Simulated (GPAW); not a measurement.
**1T-VSe2 monolayer in an electric field**

Wanted: the out-of-plane polarisability of 1T-VSe2 monolayer.

Program: GPAW 26.7.0. Level of theory: GPAW, PAW setups; layer in a repeated cell with vacuum, relaxation of atoms and in-plane cell, in the first sound run; inputs show where later runs differ. Results are calculated unless marked as measured.

### 1. Starting point

The cell holds 3 atoms: 2 Se and 1 V. Cell: a = 3.330 Å, b = 3.330 Å, c = 21.492 Å, α = 90.0°, β = 90.0°, γ = 120.0°. Vacuum lies along c.

### 2. Relaxing the atoms

The atoms are relaxed first, since the surface dipole, and with it the work function, follows the positions of the outer layers.

run.py

```python
import json
import numpy as np
from ase import Atoms
from ase.filters import FrechetCellFilter
from ase.optimize import BFGS
from gpaw import GPAW, PW

slab = Atoms(
    ['Se', 'V', 'Se'],
    positions=[
        [1.66500, 0.96129, 9.00000],
        [0.00000, 0.00000, 10.74588],
        [-0.00000, 1.92258, 12.49177]],
    cell=[[3.33, 0.0, 0.0], [-1.665, 2.88386, 0.0], [0.0, 0.0, 21.4918]],
    pbc=[True, True, True],
    magmoms=[0.0, 1.0, 0.0])

slab.calc = GPAW(mode=PW(600), xc='PBE', kpts={'size': (12, 12, 1), 'gamma': True},
                 occupations={'name': 'fermi-dirac', 'width': 0.05}, nbands='160%',
                 convergence={'density': 1e-05}, maxiter=200,
                 symmetry={'tolerance': 1e-3}, txt='slab.txt')
result = {}
# The in-plane cell is free; stress needs a cell that repeats along all three vectors
path = []
opt = BFGS(FrechetCellFilter(slab, mask=[1, 1, 0, 0, 0, 1]), maxstep=0.2)
opt.attach(lambda: path.append((slab.get_potential_energy(), slab.positions.tolist(), slab.get_forces().tolist())))
result['relaxed'] = bool(opt.run(fmax=0.02, steps=45))
result['path'] = path
result['cell'] = slab.cell.tolist()
print('in-plane lattice', slab.cell.cellpar().round(4)[[0, 1, 5]])
energy = slab.get_potential_energy()
fermi = slab.calc.get_fermi_level()
v = slab.calc.get_electrostatic_potential().mean((0, 1)) - fermi
n = slab.calc.get_pseudo_density().mean((0, 1))
L = slab.cell[2, 2]
z = np.arange(len(v)) * L / len(v)
low, high = slab.positions[:, 2].min(), slab.positions[:, 2].max()
below, above = np.interp([low - 6.8, high + 6.8], z, v)
slopes = [np.interp(x, z, np.gradient(v, z)) for x in (low - 6.8, high + 6.8)]
eps = np.array([[slab.calc.get_eigenvalues(k, s) for k in range(len(slab.calc.get_ibz_k_points()))]
                for s in range(slab.calc.get_number_of_spins())]) - fermi
top, bottom = eps[eps < 0].max(), eps[eps > 0].min()
dipole = slab.get_dipole_moment()[2]
print(f'energy {energy:.4f} eV, Fermi level {fermi:.4f} eV, dipole {dipole:.5f} e A')
print(f'potential 6.8 A off the faces, from the Fermi level: lower {below:.4f} eV, upper {above:.4f} eV')
print(f'slope of the potential there: lower {slopes[0]:.5f}, upper {slopes[1]:.5f} eV/A')
print(f'nearest levels on the mesh: {top:.4f} and {bottom:.4f} eV')
print('magnetic moment', round(slab.get_magnetic_moment(), 3))
result.update(energy=energy, fermi=fermi, dipole=dipole, below=below, above=above, slopes=slopes, edges=[top, bottom],
              z=z.tolist(), v=v.tolist(), n=n.tolist(), positions=slab.positions.tolist(),
              forces=slab.get_forces(apply_constraint=False).tolist(), moments=slab.get_magnetic_moments().tolist())
json.dump(result, open('result.json', 'w'))
```

Command:

```sh
$ OMP_NUM_THREADS=1 OPENBLAS_NUM_THREADS=1 python run.py
```

What it wrote:

```text
Step          Energy          fmax
BFGS:    0      -17.307121        1.602522
BFGS:    1      -17.382330        1.388823
BFGS:    2      -17.548108        0.485564
BFGS:    3      -17.562707        0.245250
BFGS:    4      -17.565197        0.238245
BFGS:    5      -17.580257        0.055765
BFGS:    6      -17.580691        0.010708
in-plane lattice [  3.3516   3.3516 120.    ]
energy -17.5745 eV, Fermi level -1.5482 eV, dipole -0.00015 e A
potential 6.8 A off the faces, from the Fermi level: lower 4.9996 eV, upper 5.0009 eV
slope of the potential there: lower -0.00028, upper -0.00027 eV/A
nearest levels on the mesh: -0.0121 and 0.0268 eV
magnetic moment 0.697
```

Run time: 15 min. Hardware: 1 thread of Arm Neoverse V1, shared host; peak memory 0.5 GiB.

Numbers from this step:

| Item | Value |
| --- | --- |
| dipole along the normal | -1.47e-4 e·Å |
| levels nearest the Fermi level on the mesh | -0.01214, 0.02684 eV from the Fermi level |
| site moments | -0.03857, 0.7121, -0.03857 μB |
| sum of the site moments | 0.6350 μB |

Electrostatic potential energy of an electron (without an applied field's), less the Fermi level, planar mean against z:

```
z (Å)  electrostatic potential energy of an electron (without an applied field's), less the Fermi level, planar mean (eV)
    0                                                                                                                5.00
    1                                                                                                                5.00
    2                                                                                                                5.00
    3                                                                                                                5.00
    4                                                                                                                5.00
    5                                                                                                                5.00
    6                                                                                                                4.99
    7                                                                                                                4.92
    8                                                                                                                3.42
    9                                                                                                               -17.0
   10                                                                                                               -4.68
   11                                                                                                               -10.9
   12                                                                                                               -12.8
   13                                                                                                               -1.77
   14                                                                                                                4.66
   15                                                                                                                4.98
   16                                                                                                                5.00
   17                                                                                                                5.00
   18                                                                                                                5.00
   19                                                                                                                5.00
   20                                                                                                                5.00
   21                                                                                                                5.00
```

Pseudo valence density, planar mean against z:

z (Å), pseudo valence density, planar mean (e/Å³) and a bar:
```
      5.5       0.00 
      6.0       0.00 
      6.5       0.00 
      7.0       0.00 
      7.5       0.02 
      8.0       0.08 ##
      8.5       0.27 #######
      9.0       0.28 ########
      9.5       0.41 ###########
     10.0       0.40 ###########
     10.5       1.12 ##############################
     11.0       1.10 #############################
     11.5       0.40 ###########
     12.0       0.41 ###########
     12.5       0.29 ########
     13.0       0.27 #######
     13.5       0.08 ##
     14.0       0.02 
     14.5       0.00 
     15.0       0.00 
     15.5       0.00 
     16.0       0.00
```

Site moment by atom:

```
atom  site moment (μB)
 Se1            -0.039
  V2             0.712
 Se3            -0.039
```

The relaxation lowered the energy of the cell by 0.274 eV (energies extrapolated to zero smearing; the optimiser's log prints free energies). The largest force left on a free atom is 0.011 eV/Å.

### 3. Plane waves, PBE

With the geometry fixed, the planar mean of the potential gives the vacuum level on each side.

This step: GPAW, PAW setups; slab in vacuum (GPAW 26.7.0).

The cell differs from the one that the last finished run ended in (c 21.492 → 21.155 Å).

Edit run.py of step 2 so:

```diff
@@ -3,4 +3,2 @@
 from ase import Atoms
-from ase.filters import FrechetCellFilter
-from ase.optimize import BFGS
 from gpaw import GPAW, PW
@@ -10,22 +8,15 @@
     positions=[
-        [1.66500, 0.96129, 9.00000],
-        [0.00000, 0.00000, 10.74588],
-        [-0.00000, 1.92258, 12.49177]],
-    cell=[[3.33, 0.0, 0.0], [-1.665, 2.88386, 0.0], [0.0, 0.0, 21.4918]],
-    pbc=[True, True, True],
+        [1.67580, 0.96752, 9.00000],
+        [0.00000, 0.00000, 10.57771],
+        [-0.00000, 1.93505, 12.15542]],
+    cell=[[3.35159, 0.0, 0.0], [-1.6758, 2.90256, 0.0], [0.0, 0.0, 21.1554]],
+    pbc=[True, True, False],
     magmoms=[0.0, 1.0, 0.0])
 
-slab.calc = GPAW(mode=PW(600), xc='PBE', kpts={'size': (12, 12, 1), 'gamma': True},
+slab.calc = GPAW(mode=PW(400), xc='PBE', kpts={'size': (12, 12, 1), 'gamma': True},
                  occupations={'name': 'fermi-dirac', 'width': 0.05}, nbands='160%',
                  convergence={'density': 1e-05}, maxiter=200,
+                 poissonsolver={'dipolelayer': 'xy'},
                  symmetry={'tolerance': 1e-3}, txt='slab.txt')
 result = {}
-# The in-plane cell is free; stress needs a cell that repeats along all three vectors
-path = []
-opt = BFGS(FrechetCellFilter(slab, mask=[1, 1, 0, 0, 0, 1]), maxstep=0.2)
-opt.attach(lambda: path.append((slab.get_potential_energy(), slab.positions.tolist(), slab.get_forces().tolist())))
-result['relaxed'] = bool(opt.run(fmax=0.02, steps=45))
-result['path'] = path
-result['cell'] = slab.cell.tolist()
-print('in-plane lattice', slab.cell.cellpar().round(4)[[0, 1, 5]])
 energy = slab.get_potential_energy()
```

What it wrote:

```text
energy -17.5389 eV, Fermi level -1.4943 eV, dipole 0.00035 e A
potential 6.8 A off the faces, from the Fermi level: lower 5.0034 eV, upper 4.9998 eV
slope of the potential there: lower -0.00001, upper 0.00001 eV/A
nearest levels on the mesh: -0.0129 and 0.0263 eV
magnetic moment 0.696
```

Elapsed: 66 s, on 1 thread; peak memory 0.25 GiB.

This step gave:

```yaml
dipole_along_the_normal: 3.45e-4 e·Å
levels_nearest_the_fermi_level_on_the_mesh: -0.01289, 0.02630 eV from the Fermi level
upper_work_function: 5.000 eV
lower_work_function: 5.003 eV
site_moments: -0.03842, 0.7100, -0.03842 μB
sum_of_the_site_moments: 0.6332 μB
```

Electrostatic potential energy of an electron (without an applied field's), less the Fermi level, planar mean against z:

```csv
z (Å),"electrostatic potential energy of an electron (without an applied field's), less the Fermi level, planar mean (eV)"
0.0,5.00
0.5,5.00
1.0,5.00
1.5,5.00
2.0,5.00
2.5,5.00
3.0,5.00
3.5,5.00
4.0,5.00
4.5,5.00
5.0,5.00
5.5,5.00
6.0,5.00
6.5,4.97
7.0,4.87
7.5,4.42
8.0,2.37
8.5,-6.00
9.0,-19.6
9.5,-7.96
10.0,-5.80
10.5,-12.9
11.0,-7.98
11.5,-5.52
12.0,-17.8
12.5,-11.0
13.0,0.801
13.5,4.07
14.0,4.79
14.5,4.95
15.0,4.99
15.5,5.00
16.0,5.00
16.5,5.00
17.0,5.00
17.5,5.00
18.0,5.00
18.5,5.00
19.0,5.00
19.5,5.00
20.0,5.00
20.5,5.00
21.0,5.00
```

Pseudo valence density, planar mean against z:

| z (Å) | pseudo valence density, planar mean (e/Å³) |
| --- | --- |
| 0.00 | 1.6e-6 |
| 0.65 | -1.6e-6 |
| 1.08 | -1.6e-6 |
| 1.73 | 1.6e-6 |
| 2.16 | 1.7e-6 |
| 2.81 | -1.6e-6 |
| 3.45 | 2.0e-6 |
| 3.89 | 2.5e-6 |
| 4.53 | 2.8e-6 |
| 5.18 | 3.1e-5 |
| 5.61 | 1.1e-4 |
| 6.26 | 6.9e-4 |
| 6.69 | 0.00251 |
| 7.34 | 0.0180 |
| 7.99 | 0.121 |
| 8.42 | 0.319 |
| 9.07 | 0.231 |
| 9.71 | 0.398 |
| 10.15 | 0.662 |
| 10.79 | 1.21 |
| 11.23 | 0.417 |
| 11.87 | 0.398 |
| 12.52 | 0.374 |
| 12.95 | 0.209 |
| 13.60 | 0.0348 |
| 14.25 | 0.00484 |
| 14.68 | 0.00132 |
| 15.33 | 1.9e-4 |
| 15.76 | 5.3e-5 |
| 16.41 | 1.0e-5 |
| 17.05 | 0 |
| 17.49 | 0 |
| 18.13 | 1.8e-6 |
| 18.78 | -1.6e-6 |
| 19.21 | -1.6e-6 |
| 19.86 | 1.6e-6 |
| 20.29 | 1.6e-6 |
| 20.94 | -1.6e-6 |

The potential is flat to 8.9e-6 eV/Å where it is read, so the vacuum is wide enough.

### 4. In a field

A uniform field along the normal polarises the slab; the atoms stay fixed, so this is the electronic response alone.

Edit run.py of step 3 so:

```diff
@@ -4,2 +4,3 @@
 from gpaw import GPAW, PW
+from gpaw.external import ConstantElectricField
 
@@ -19,2 +20,3 @@
                  poissonsolver={'dipolelayer': 'xy'},
+                 external=ConstantElectricField(-0.2, [0, 0, 1]),
                  symmetry={'tolerance': 1e-3}, txt='slab.txt')
```

What it wrote:

```text
energy -17.5447 eV, Fermi level -1.4961 eV, dipole -0.05831 e A
potential 6.8 A off the faces, from the Fermi level: lower 4.4619 eV, upper 5.5466 eV
slope of the potential there: lower -0.00001, upper 0.00001 eV/A
nearest levels on the mesh: -0.0125 and 0.0263 eV
magnetic moment 0.696
```

The job ended after 4.4 min (1 thread; peak memory 0.44 GiB).

This step gave:

- dipole along the normal: -0.05831 e·Å
- levels nearest the Fermi level on the mesh: -0.01253, 0.02626 eV from the Fermi level
- site moments: -0.03810, 0.7101, -0.03875 μB
- potential below the slab, the applied field's own ramp left out: 4.462 eV from the Fermi level
- potential above the slab, the applied field's own ramp left out: 5.547 eV from the Fermi level

Electrostatic potential energy of an electron (without an applied field's), less the Fermi level, planar mean against z:

```
z (Å)  electrostatic potential energy of an electron (without an applied field's), less the Fermi level, planar mean (eV)
  0.0                                                                                                                5.00
  0.5                                                                                                                4.46
  1.0                                                                                                                4.46
  1.5                                                                                                                4.46
  2.0                                                                                                                4.46
  2.5                                                                                                                4.46
  3.0                                                                                                                4.46
  3.5                                                                                                                4.46
  4.0                                                                                                                4.46
  4.5                                                                                                                4.46
  5.0                                                                                                                4.46
  5.5                                                                                                                4.46
  6.0                                                                                                                4.46
  6.5                                                                                                                4.44
  7.0                                                                                                                4.34
  7.5                                                                                                                3.90
  8.0                                                                                                                1.90
  8.5                                                                                                               -6.39
  9.0                                                                                                               -19.9
  9.5                                                                                                               -8.17
 10.0                                                                                                               -5.91
 10.5                                                                                                               -12.9
 11.0                                                                                                               -7.90
 11.5                                                                                                               -5.34
 12.0                                                                                                               -17.5
 12.5                                                                                                               -10.6
 13.0                                                                                                                1.25
 13.5                                                                                                                4.57
 14.0                                                                                                                5.32
 14.5                                                                                                                5.49
 15.0                                                                                                                5.53
 15.5                                                                                                                5.54
 16.0                                                                                                                5.55
 16.5                                                                                                                5.55
 17.0                                                                                                                5.55
 17.5                                                                                                                5.55
 18.0                                                                                                                5.55
 18.5                                                                                                                5.55
 19.0                                                                                                                5.55
 19.5                                                                                                                5.55
 20.0                                                                                                                5.55
 20.5                                                                                                                5.55
 21.0                                                                                                                5.25
```

The dipole is now -0.0583 e Å, against 3.5e-4 in the run without a field.

[end of part 1 of 2]

[Logs are printed without paths, hosts, clocks, repeated set-up lines and the standing remarks that a program may print on its own settings, such as how far it seeks lower states.]

[Hosts, paths, dates, database ids (printed as entryN), source tags and the programs' standing remarks are cut or masked in the printed files.]
